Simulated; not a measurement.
# B on Ir(100): change of the work function, part 3 of 6

Aim: the work function of Ir(100) at several coverages of B (hollow site), and the dipole that each adsorbate carries.

Plane-wave DFT, PBE, built-in PAW (the session's first sound run).

So far, work function, upper face (eV): step 2 (the clean slab) 5.56; step 3 (37 atoms, coverage 0.111 ML, cell 3x3) 5.62.

**4. Adsorbate added, k-mesh 6×6×1, coverage 0.25 ML**

System of this step: BIr16 (B/Ir(100)). The cell holds 17 atoms: 16 Ir and 1 B. Cell: a = 5.431 Å, b = 5.431 Å, c = 24.917 Å, α = 90.0°, β = 90.0°, γ = 90.0°. Vacuum lies along c.

Another coverage, to see how the dipoles act on each other as their distance changes.

Input file input.yaml:

```yaml
crystal:
  lattice:
    - [5.4305800796, 0.0, 0.0]
    - [0.0, 5.4305800796, 0.0]
    - [0.0, 0.0, 24.9165581171]
  atoms:
    - { symbol: Ir, position: [0.25, 0.25, 0.361205587] }
    - { symbol: Ir, position: [0.0, 0.0, 0.4382627789] }
    - { symbol: Ir, position: [0.25, 0.25, 0.5172292267] }
    - { symbol: Ir, position: [0.0, 0.0, 0.5917143596] }
    - { symbol: Ir, position: [0.25, 0.75, 0.361205587] }
    - { symbol: Ir, position: [0.0, 0.5, 0.4382627789] }
    - { symbol: Ir, position: [0.25, 0.75, 0.5172292267] }
    - { symbol: Ir, position: [0.0, 0.5, 0.5917143596] }
    - { symbol: Ir, position: [0.75, 0.25, 0.361205587] }
    - { symbol: Ir, position: [0.5, 0.0, 0.4382627789] }
    - { symbol: Ir, position: [0.75, 0.25, 0.5172292267] }
    - { symbol: Ir, position: [0.5, 0.0, 0.5917143596] }
    - { symbol: Ir, position: [0.75, 0.75, 0.361205587] }
    - { symbol: Ir, position: [0.5, 0.5, 0.4382627789] }
    - { symbol: Ir, position: [0.75, 0.75, 0.5172292267] }
    - { symbol: Ir, position: [0.5, 0.5, 0.5917143596] }
    - { symbol: B, position: [0.25, 0.25, 0.638794413] }
kpoints:
  mp_grid: { grid: [6, 6, 1] }
hamiltonian:
  xc: pbe
scf:
  occupations: { method: fermi_dirac, width: 0.1 }
  convergence: { dr2_threshold: 1.0e-08 }
efield:
  axis: 3
  dipole_correction: true
  ramp_position: 0.97
  ramp_width: 0.06
relax:
  f_tol: 0.02
  max_steps: 60
  constraints: [{ sites: [0, 1, 4, 5, 8, 9, 12, 13] }]
output:
  bader: true
  dos: { projected: true, e_range: [-8, 4] }
  write_potential: true
  write_density: true
  volumetric_format: npy
  elf: true
```

Command:

```console
dft run input.yaml --threads 4 --pin off --max-ram 12288MiB --backend cpu --events-out ev --progress --plain --runs-dir out
```

Numbers of over 12 decimals in the logs are rounded to 6 here.

The program printed:

```text
[...]
Crystal: 17 atoms, lattice volume = 734.819 Å³
Basis set: ecut = 420 eV, 14375 PW (Γ), exchange–correlation on 80×80×360 points (8 copies of the dense FFT grid, shifted against one another)
Bands: 165, of which v1, the nominal top of the filled ones, is band 138 counted from 1 (137 counted from 0)
Symmetry: 8 space group operations
[...]
k-points: 10 of 36
[...]
SCF iter   1: F=—  HF=-191111.353287 eV  |F-HF|=—  |Δ(HF+E_count)|=         —  Δρ=7.77e-3  dr2=3.75e0  ethr=1.77e-3  p=0.035 e·Å  D=8.60e-3 V/Å  ΔV_dip=-0.21 eV  dr2_dipole=3.12e-1  V_vac-E_F(+/−)=4.98/5.19 eV  ⟨swp⟩=8.7  Hψ=7203  notcnv=0  defer=25
[...]
SCF iter  11: F=-191111.210924 eV  HF=-191111.210924 eV  |F-HF|=6.29e-9  |Δ(HF+E_count)|=   3.50e-8  Δρ=1.92e-7  dr2=4.99e-10  ethr=3.64e-12  p=-0.003 e·Å  D=-8.12e-4 V/Å  ΔV_dip=0.02 eV  dr2_dipole=2.44e-11  V_vac-E_F(+/−)=5.59/5.57 eV  ⟨swp⟩=17.8  Hψ=12354  notcnv=0
SCF 1 converged in 11 iterations: F = -191111.210924 eV  dr2 = 4.99e-10
[...]
relax step   1: F+E_penalty+E_count = -191111.21092450 eV  Δ(F+E_penalty+E_count) = +0.000e0 eV  max|allowed force component| = 2.641e0 eV/Å  Δτ_max = 0.0000 Å  (11 SCF iters, accepted)
[...]
SCF iter   1: F=—  HF=-191111.815586 eV  |F-HF|=—  |Δ(HF+E_count)|=         —  Δρ=6.96e-3  dr2=2.91e0  ethr=9.53e-4  p=-0.003 e·Å  D=-8.12e-4 V/Å  ΔV_dip=0.02 eV  dr2_dipole=9.09e-1  V_vac-E_F(+/−)=5.63/5.61 eV  ⟨swp⟩=1.3  Hψ=5417  notcnv=0  defer=42
[...]
eigensolver tolerance schedule calibrated: the retry pair's looser diagonalisation under-reported the residual by θ = 0.10 (0.19/decade); ethr = c·dr2/N_el runs at the constant in force after the calibration composes with the one it found (an armed cap, an earlier calibration), c = 2.6e-2
[...]
SCF iter   2: F=—  HF=-191111.772005 eV  |F-HF|=—  |Δ(HF+E_count)|=   4.36e-2  Δρ=3.43e-3  dr2=2.38e-1  ethr=2.79e-4  p=-0.021 e·Å  D=-5.14e-3 V/Å  ΔV_dip=0.13 eV  dr2_dipole=6.03e-4  V_vac-E_F(+/−)=5.67/5.54 eV  ⟨swp⟩=3.0  Hψ=3320  notcnv=0  defer=42
[...]
SCF iter  10: F=-191111.716714 eV  HF=-191111.716714 eV  |F-HF|=2.60e-8  |Δ(HF+E_count)|=   1.29e-7  Δρ=4.60e-7  dr2=5.21e-9  ethr=1.00e-12  p=-0.017 e·Å  D=-4.26e-3 V/Å  ΔV_dip=0.11 eV  dr2_dipole=3.25e-12  V_vac-E_F(+/−)=5.66/5.56 eV  ⟨swp⟩=16.8  Hψ=12588  notcnv=0
SCF 2 converged in 10 iterations: F = -191111.716714 eV  dr2 = 5.21e-9
relax step   2: F+E_penalty+E_count = -191111.71671419 eV  Δ(F+E_penalty+E_count) = -5.058e-1 eV  max|allowed force component| = 8.243e-1 eV/Å  Δτ_max = 0.1946 Å  (10 SCF iters, accepted)
[...]
SCF iter   9: F=-191111.778993 eV  HF=-191111.778993 eV  |F-HF|=2.51e-8  |Δ(HF+E_count)|=   1.14e-7  Δρ=6.27e-7  dr2=2.91e-9  ethr=3.64e-12  p=-0.021 e·Å  D=-5.26e-3 V/Å  ΔV_dip=0.13 eV  dr2_dipole=8.62e-11  V_vac-E_F(+/−)=5.68/5.55 eV  ⟨swp⟩=17.3  Hψ=12983  notcnv=0
SCF 3 converged in 9 iterations: F = -191111.778993 eV  dr2 = 2.91e-9
relax step   3: F+E_penalty+E_count = -191111.77899308 eV  Δ(F+E_penalty+E_count) = -6.228e-2 eV  max|allowed force component| = 1.847e-1 eV/Å  Δτ_max = 0.1947 Å  (9 SCF iters, accepted)
[...]
relax step   4: F+E_penalty+E_count = -191111.79048352 eV  Δ(F+E_penalty+E_count) = -1.149e-2 eV  max|allowed force component| = 4.949e-2 eV/Å  Δτ_max = 0.0267 Å  (8 SCF iters, accepted)
SCF iter   1: F=—  HF=-191111.792125 eV  |F-HF|=—  |Δ(HF+E_count)|=         —  Δρ=3.36e-4  dr2=1.58e-3  ethr=1.16e-5  p=-0.022 e·Å  D=-5.50e-3 V/Å  ΔV_dip=0.14 eV  dr2_dipole=2.04e-4  V_vac-E_F(+/−)=5.68/5.55 eV  ⟨swp⟩=2.1  Hψ=2901  notcnv=0  defer=37
[...]
SCF iter   7: F=-191111.791254 eV  HF=-191111.791254 eV  |F-HF|=2.95e-8  |Δ(HF+E_count)|=   1.01e-7  Δρ=6.28e-7  dr2=4.34e-9  ethr=3.64e-12  p=-0.023 e·Å  D=-5.61e-3 V/Å  ΔV_dip=0.14 eV  dr2_dipole=1.01e-10  V_vac-E_F(+/−)=5.69/5.55 eV  ⟨swp⟩=13.9  Hψ=12283  notcnv=0
SCF 5 converged in 7 iterations: F = -191111.791254 eV  dr2 = 4.34e-9
relax step   5: F+E_penalty+E_count = -191111.79125365 eV  Δ(F+E_penalty+E_count) = -7.701e-4 eV  max|allowed force component| = 1.537e-2 eV/Å  Δτ_max = 0.0071 Å  (7 SCF iters, accepted)
[...]
SCF converged after 7 iterations
Free energy (F): -191111.791254 eV
[...]
Internal energy: -191111.093846 eV  (E = F + TS)
E sigma→0 (E₀):  -191111.442550 eV
Entropy (-TS):   -0.697408 eV (-41.024 meV/atom)
Fermi energy:    4.160715 eV
Dipole field:    D = -0.005607 V/Å  (p = -0.022769 e·Å, saw-weighted, corrected)
Work function:   Φ+ = 5.6856 eV   Φ− = 5.5459 eV
[...]
--- Forces (eV/Å), atoms counted from 1 ---
  atom   1  Ir     0.00000000    -0.00000000     0.60501173
  atom   2  Ir     0.05298223     0.05298223    -0.62877919
  atom   3  Ir    -0.00000000     0.00000000    -0.01537134
  atom   4  Ir     0.00445073     0.00445073     0.00665249
  atom   5  Ir     0.00000000    -0.00000000     0.60857739
  atom   6  Ir     0.05298223    -0.05298223    -0.62877919
  atom   7  Ir    -0.00000000    -0.00000000    -0.00012758
  atom   8  Ir     0.00445073    -0.00445073     0.00665249
  atom   9  Ir     0.00000000    -0.00000000     0.60857739
  atom  10  Ir    -0.05298223     0.05298223    -0.62877919
  atom  11  Ir     0.00000000    -0.00000000    -0.00012758
  atom  12  Ir    -0.00445073     0.00445073     0.00665249
  atom  13  Ir     0.00000000     0.00000000     0.68919002
  atom  14  Ir    -0.05298223    -0.05298223    -0.62877919
  atom  15  Ir     0.00000000    -0.00000000     0.00463697
  atom  16  Ir    -0.00445073    -0.00445073     0.00665249
  atom  17  B     -0.00000000     0.00000000    -0.01186996
  max |Σ_I F_I| component: 9.77e-6 eV/Å
--- Band table (eV; the first three rows and the last of 10) ---
  k-point 0: bands = [... 134 lower, 4.5969, 4.6264, 4.7349, 4.8381, 4.8381, 4.8668, 4.8744, 5.1703, ... 23 higher]
  k-point 1: bands = [... 134 lower, 4.4108, 4.4337, 4.5227, 4.5326, 4.5607, 4.5948, 4.7120, 4.8005, ... 23 higher]
  k-point 2: bands = [... 134 lower, 3.9370, 4.1295, 4.1326, 4.3083, 4.3578, 4.3852, 4.5932, 4.8582, ... 23 higher]
  k-point 9: bands = [... 134 lower, 2.9252, 2.9473, 3.5588, 3.5588, 3.6772, 3.7410, 3.8125, 3.8125, ... 23 higher]
--- Relaxed structure (5 steps of the walk, 5 accepted, 0 SCFs on fresh bases) ---
  F+E_penalty+E_count = -191111.79125365 eV   max|allowed force component| = 1.537e-2 eV/Å
  atoms:
    - { symbol: Ir, position: [0.250000, 0.250000, 0.361205587] }
    - { symbol: Ir, position: [0.0, 0.0, 0.4382627789] }
    - { symbol: Ir, position: [0.250000, 0.250000, 0.516282] }
    - { symbol: Ir, position: [-0.00501935, -0.00501935, 0.593778] }
    - { symbol: Ir, position: [0.250000, 0.75, 0.361205587] }
    - { symbol: Ir, position: [0.0, 0.500000, 0.4382627789] }
    - { symbol: Ir, position: [0.250000, 0.75, 0.516862] }
    - { symbol: Ir, position: [-0.00501935, 0.505019, 0.593778] }
    - { symbol: Ir, position: [0.75, 0.250000, 0.361205587] }
    - { symbol: Ir, position: [0.500000, 0.0, 0.4382627789] }
    - { symbol: Ir, position: [0.75, 0.250000, 0.516862] }
    - { symbol: Ir, position: [0.505019, -0.00501935, 0.593778] }
    - { symbol: Ir, position: [0.75, 0.75, 0.361205587] }
    - { symbol: Ir, position: [0.500000, 0.500000, 0.4382627789] }
    - { symbol: Ir, position: [0.75, 0.75, 0.514867] }
    - { symbol: Ir, position: [0.505019, 0.505019, 0.593778] }
    - { symbol: B, position: [0.250000, 0.250000, 0.623437] }
--- Bader charges: 17 sites ---
  site symbol  charge [e]  shift [e]
     0     Ir     -0.0638     0.0000
     1     Ir      0.0660     0.0000
     2     Ir      0.0850     0.0000
     3     Ir     -0.0939     0.0017
     4     Ir     -0.0620     0.0000
     5     Ir      0.0660     0.0000
     6     Ir      0.0587     0.0000
     7     Ir     -0.0939     0.0017
     8     Ir     -0.0620     0.0000
     9     Ir      0.0660     0.0000
    10     Ir      0.0587     0.0000
    11     Ir     -0.0939     0.0017
    12     Ir     -0.0662     0.0000
    13     Ir      0.0660     0.0000
    14     Ir     -0.0289     0.0000
    15     Ir     -0.0939     0.0017
    16      B      0.1920     0.0069
  estimated error of the sums over rays = 3.2e-4 e
```

Run time: 4.3 min. Hardware: 4 threads of Arm Neoverse V1, shared host; peak memory 3.1 GiB; 17 min of CPU time.

The steps of the relaxation:

```
step  energy less that of the first step (eV)  largest force component (eV/Å)
   1                                   0.0000                          2.6412
   2                                  -0.5058                          0.8243
   3                                  -0.5681                          0.1847
   4                                  -0.5796                          0.0495
   5                                  -0.5803                          0.0154
```

The run keeps the 8 symmetry operations that it works with, so distortions that break them were not tested.

The atoms that moved most (Å):

```
atom      dx      dy      dz  length
 B17   0.000   0.000  -0.383   0.383
 Ir4  -0.027  -0.027   0.051   0.064
Ir12   0.027  -0.027   0.051   0.064
 Ir8  -0.027   0.027   0.051   0.064
Ir16   0.027   0.027   0.051   0.064
Ir15   0.000   0.000  -0.059   0.059
 Ir3   0.000   0.000  -0.024   0.024
Ir11   0.000   0.000  -0.009   0.009
```

Final coordinates:

```cif
data_structure
_symmetry_space_group_name_H-M 'P 1'
_symmetry_Int_Tables_number 1
_cell_length_a 5.4306
_cell_length_b 5.4306
_cell_length_c 24.9166
_cell_angle_alpha 90.000
_cell_angle_beta 90.000
_cell_angle_gamma 90.000
_cell_volume 734.82
loop_
_atom_site_label
_atom_site_type_symbol
_atom_site_fract_x
_atom_site_fract_y
_atom_site_fract_z
_atom_site_occupancy
Ir1 Ir 0.25000 0.25000 0.36121 1
Ir2 Ir 0.00000 0.00000 0.43826 1
Ir3 Ir 0.25000 0.25000 0.51628 1
Ir4 Ir 0.99498 0.99498 0.59378 1
Ir5 Ir 0.25000 0.75000 0.36121 1
Ir6 Ir 0.00000 0.50000 0.43826 1
Ir7 Ir 0.25000 0.75000 0.51686 1
Ir8 Ir 0.99498 0.50502 0.59378 1
Ir9 Ir 0.75000 0.25000 0.36121 1
Ir10 Ir 0.50000 0.00000 0.43826 1
Ir11 Ir 0.75000 0.25000 0.51686 1
Ir12 Ir 0.50502 0.99498 0.59378 1
Ir13 Ir 0.75000 0.75000 0.36121 1
Ir14 Ir 0.50000 0.50000 0.43826 1
Ir15 Ir 0.75000 0.75000 0.51487 1
Ir16 Ir 0.50502 0.50502 0.59378 1
B17 B 0.25000 0.25000 0.62344 1
```

Numbers from this step:

* energy at zero smearing: -191111.4425 eV
* work function, upper face: 5.686 eV
* work function, lower face: 5.546 eV
* dipole along the normal: -0.02277 e·Å
* step between the vacuum levels: 0.1397 eV

The density of states has structure finer than the step of the table below, so its rows give means over 0.5 eV, whole bins alone (the curve runs from -8 to 1.98 eV). Peaks (eV: height): -4.54: 38.0, -3.46: 42.5, -3.37: 43.6, -3.25: 39.7, -3.13: 37.0, -1.92: 42.1, 0.87: 35.2.

Table of density of states by energy, zero at the Fermi level; means over each step:

```
energy (eV)  density of states (states/eV a cell)
       -7.5                                  6.90
       -7.0                                  10.5
       -6.5                                  17.0
       -6.0                                  17.9
       -5.5                                  14.8
       -5.0                                  15.9
       -4.5                                  21.2
       -4.0                                  16.9
       -3.5                                  27.1
       -3.0                                  19.1
       -2.5                                  19.3
       -2.0                                  23.9
       -1.5                                  18.8
       -1.0                                  22.1
       -0.5                                  20.7
        0.0                                  20.7
        0.5                                  17.8
        1.0                                  21.0
        1.5                                  8.48
```

Projected DOS per atom over height of the atomic layer and energy from the Fermi level. Layers: Ir4 Ir4 Ir4 Ir4 B from below.

Ten even steps from '_' (0.10 states/eV) to '@' (2.23 states/eV), each cell a mean:
```
..______..
::::::::..
++****==__
++======__
##====++__
##----++..
%%====**..
++====**..
@@====**..
**--::##..
++::::--__
%%@@%%##..
====++++..
--==++==--
====++++::
--======__
::==----__
--**++--__
::****::..
..====..__
__::--..__
____..____
```
Columns: height of the atomic layer (Å) from 9 to 15.5 (not evenly spaced); rows upwards: energy from the Fermi level (eV) from -7.96 to 1.95.

Electrostatic potential energy in the ca plane at fractional y = 0.250, with atoms of Ir and B within 0.2 Å of it. With pseudopotentials it is smooth inside the atoms' cores, unlike the true potential.

Ten even steps from '0' (-62 eV) to '9' (10 eV), each cell a mean:
```
99998788998899887889999999999999999999999999
99975336899998632479999999999999999999999999
99851003799997300058999999999999999999999999
99850002799997200048999999999999999999999999
99962014899998510268999999999999999999999999
99987567899999865689999999999999999999999999
99999889998899988899989999999999999999999999
99998788998899887889988999999999999999999999
99975336899998632479987779999999999999999999
99851003799997300158984137999999999999999999
99850002799997200048973017999999999999999999
99962014899998410268986458999999999999999999
99987567899999865689988889999999999999999999
99999889998899988899989999999999999999999999
```
Columns run along c (16.0 Å, from fractional 0.29 to 0.93 of the cell; values clipped at the 3rd and 97th percentile), rows up along a (5.4 Å). Atoms in or near the plane, at fractional coordinates: Ir at (0.36, 0.25), Ir at (0.52, 0.25), Ir at (0.36, 0.75), Ir at (0.52, 0.75), B at (0.62, 0.25).

Valence density in the ca plane at fractional y = 0.250, with atoms of Ir and B within 0.2 Å of it. It is the smooth field of the valence electrons, not physical close to the nuclei.

Ten steps, logarithmic in the rise over the least value, from '0' (0.0 e/Å³) to '9' (8.9 e/Å³), each cell a mean:
```
00124443333333344433333211000000000000000000
01246775433333578643322210000000000000000000
01368997532224799963222110000000000000000000
01369998532224899974221110000000000000000000
01258987432234689853222110000000000000000000
00135654333333456543333210000000000000000000
00123333333333334333333321000000000000000000
00124443333333344433333331100000000000000000
01246775433333577643334432100000000000000000
01368997532234799963334443100000000000000000
01369998532234899974334333100000000000000000
01258987432234689853334443100000000000000000
00135654333333456533334432100000000000000000
00123333333333333333333321000000000000000000
```
Columns run along c (16.0 Å, from fractional 0.29 to 0.93 of the cell), rows up along a (5.4 Å). Atoms in or near the plane, at fractional coordinates: Ir at (0.36, 0.25), Ir at (0.52, 0.25), Ir at (0.36, 0.75), Ir at (0.52, 0.75), B at (0.62, 0.25).

ELF in the ca plane at fractional y = 0.250, with atoms of Ir and B within 0.2 Å of it. It is the smooth field of the valence electrons, not physical close to the nuclei.

Ten even steps from '0' (0.00) to '9' (0.71), each cell a mean:
```
12344433444444344334445543210000000000000000
12346875433343478644334332100000000000000000
12369888432234788963322221000000000000000000
12479678532234885973322211000000000000000000
12358996432233689853333321100000000000000000
12345553344444345434444432100000000000000000
12455543444444444443345554310000000000000000
12344433344444344333346887531000000000000000
12346875433343478633468999741000000000000000
12369888432234788963354237742000000000000000
12479678532234886973352016742000000000000000
12358996432334689843467678742000000000000000
12345553344444345433357998631000000000000000
12455543444444444433345666421000000000000000
```
Columns run along c (16.0 Å, from fractional 0.29 to 0.93 of the cell), rows up along a (5.4 Å). Atoms in or near the plane, at fractional coordinates: Ir at (0.36, 0.25), Ir at (0.52, 0.25), Ir at (0.36, 0.75), Ir at (0.52, 0.75), B at (0.62, 0.25).

The relaxation took 5 steps and lowered the energy by 0.58 eV; the largest force on the free atoms ends at 0.015 eV/Å.

By hand: a sheet of dipoles makes a step −p/(ε₀A) in the electron's potential. With e/ε₀ = 180.95 V·Å, p = -0.02277 e·Å and A = 29.49 Å², that is −180.95 × (-0.02277) / 29.49 = +0.140 eV, and the two vacuum levels of the run differ by +0.140 eV.

The covered face has 5.69 eV, +0.12 eV against the clean one; the bare back face has moved by -0.03 eV, a measure of how thin the slab is.

[end of part 3 of 6]

[Logs are printed without paths, hosts, clocks, repeated set-up lines and the standing remarks that a program may print on its own settings, such as how far it seeks lower states.]

[Hosts, paths, dates, database ids (printed as entryN), source tags and the programs' standing remarks are cut or masked in the printed files.]

[Maps of the electrostatic potential energy from the program leave out the sawtooth potential of an applied field or a dipole correction, so their vacuum need not be flat; planar profiles and work functions include it.]

[The density of states shown here was stored with 400 of the rows of the run's finer table, so its peaks can read low, often by over a quarter, or be missed, and its means over a window can be off by a tenth or more.]
